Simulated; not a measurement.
Entries from a set of simulations; values are calculated unless marked as measured.

```
GaSb (model cell, started as layered BN type): from the cell to its phonons
1.0
     4.71602    0.00000    0.00000
    -2.35800    4.08419    0.00000
     0.00000    0.00000    5.76606
Ga Sb
2 2
Direct
  0.33333 0.66667 0.25000
  0.66667 0.33333 0.75000
  0.66667 0.33333 0.25000
  0.33333 0.66667 0.75000
# method: DFT PBEsol, scalar-relativistic, plane waves, PAW; PAW set soft_1
# program: unnamed code
# settings of one run: cutoff 420 eV, 12×12×6 k-mesh, 3×3×2 q-mesh, Methfessel-Paxton occupations, smearing width 0.2 eV, PAW set soft 1
# cost: 4 runs, 18 min in all on 4 threads of Arm Neoverse V2, shared host (the runs of this entry)
# notes: The structure was built from a prototype and need not be the compound’s stable phase. The program’s warnings: phonon interpolation lacks quadrupole term. With no gap, or one that is small against the smearing, the frequencies hang on the k mesh and the smearing, most of all near Kohn anomalies. Spin-orbit coupling is left out, which can matter for the heavy elements here. The PAW files were made for PBE and serve the other functionals too. The starting cell was built on a prototype and not taken from a measurement, so the phase need not exist. These are harmonic frequencies at zero temperature: [rest of the remark cut]
# space group after relaxation (within 0.01 Å): P6_3/mmc
# volume per atom: 27.8 Å³
# electronic character: no gap on this mesh
# highest optical mode at the zone centre (no LO-TO term): 184 cm⁻¹
# lowest optical zone-centre mode: 29.7 cm⁻¹
# lowest mode on the q mesh (acoustic modes at Γ apart): 12.9 cm⁻¹
# highest frequency on the path or at a solved wavevector: 185 cm⁻¹
# zero-point energy per atom: 18.4 meV
# heat capacity at 300 K: 24.3 J/(mol atoms K)
# vibrational entropy at 300 K: 49.0 J/(mol atoms K)
# Debye temperature (second moment): 210 K
# imaginary modes on the 3×3×2 q mesh: none
```

[Logs are printed without paths, hosts, clocks, repeated set-up lines and the standing remarks that a program may print on its own settings, such as how far it seeks lower states.]

[Hosts, paths, dates, database ids (printed as entryN), source tags and the programs' standing remarks are cut or masked in the printed files.]
